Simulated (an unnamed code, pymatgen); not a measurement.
**What does AlGePb look like in a diffractometer?**

Space group P-6m2 (no. 187), a = 4.2897 Å, c = 4.4441 Å.

```
site  atom    x    y    z
  1a    Pb    0    0    0
  1d    Ge  1/3  2/3  1/2
  1f    Al  2/3  1/3  1/2
```

The structure is made up (other elements in a known structure type) and was relaxed with DFT (PBEsol) in that symmetry; it need not be stable.

Q: Which lines appear with Ag Kα (mean) X-rays, λ = 0.560885 Å between 2° and 25°, and how strong are they (lines of intensity 2 or more; isotropic B of 0.24 Å² (Pb), 0.38 Å² (Ge) and 0.41 Å² (Al))?

```
2θ (°)   d (Å)      I  hkl
 7.236  4.4441    6.8  001
 8.659  3.7150   34.8  100
11.293  2.8503  100.0  101
14.501  2.2221   12.2  002
15.026  2.1448   33.4  110
16.696  1.9316    6.0  111
16.913  1.9070   13.4  102
17.367  1.8575    6.2  200
18.836  1.7138   25.5  201
20.941  1.5432   25.9  112
22.698  1.4251    5.8  202
23.042  1.4041    5.6  210
23.519  1.3760   13.1  103
24.181  1.3389   24.1  211
```

The strongest lines are 101 at 11.29°, 100 at 8.66° and 110 at 15.03°. These are simulated lines (pymatgen; kinematic powder X-ray diffraction, neutral independent atoms without anomalous dispersion, Lorentz-polarisation factor of an unpolarised beam without monochromator).

Intensity goes as |F|² × multiplicity × Lorentz-polarisation factor, with F = Σ f exp(−B s²) × Σ exp 2πi(hx + ky + lz) over the elements, s = sin θ/λ (f in electrons):

| hkl | s (Å⁻¹) | Pb: f·T × phase sum | Ge: f·T × phase sum | Al: f·T × phase sum | abs F | m | LP | I |
| --- | --- | --- | --- | --- | --- | --- | --- | --- |
| 101 | 0.175 | 71.05 × (1.00) | 26.21 × (0.50-0.87i) | 9.46 × (0.50+0.87i) | 90.1 | 12 | 203.6 | 100.0 |
| 102 | 0.262 | 63.49 × (1.00) | 22.75 × (-0.50+0.87i) | 8.05 × (-0.50-0.87i) | 49.7 | 12 | 89.5 | 13.4 |
| 111 | 0.259 | 63.78 × (1.00) | 22.88 × (-1.00) | 8.10 × (-1.00) | 32.8 | 12 | 91.9 | 6.0 |

For 101, |F| is 84 % of what all atoms in phase would give; for 111 it is 35 %.

Wall times of the underlying runs (AlGePb), all on 4 threads of Intel Xeon Platinum 8259CL at 2.50GHz (Skylake/Cascade Lake), shared host:

| program | run | level | atoms | k-mesh | cutoff | wall time |
| --- | --- | --- | --- | --- | --- | --- |
| pymatgen | X-ray powder pattern | – | – | – | – | 1.8 s |
| unnamed code | cell relaxation | PBEsol | 3 | 8×8×6 | 420 eV | 23 s |

[Logs are printed without paths, hosts, clocks, repeated set-up lines and the standing remarks that a program may print on its own settings, such as how far it seeks lower states.]

[A formula made up here can match a known compound.]
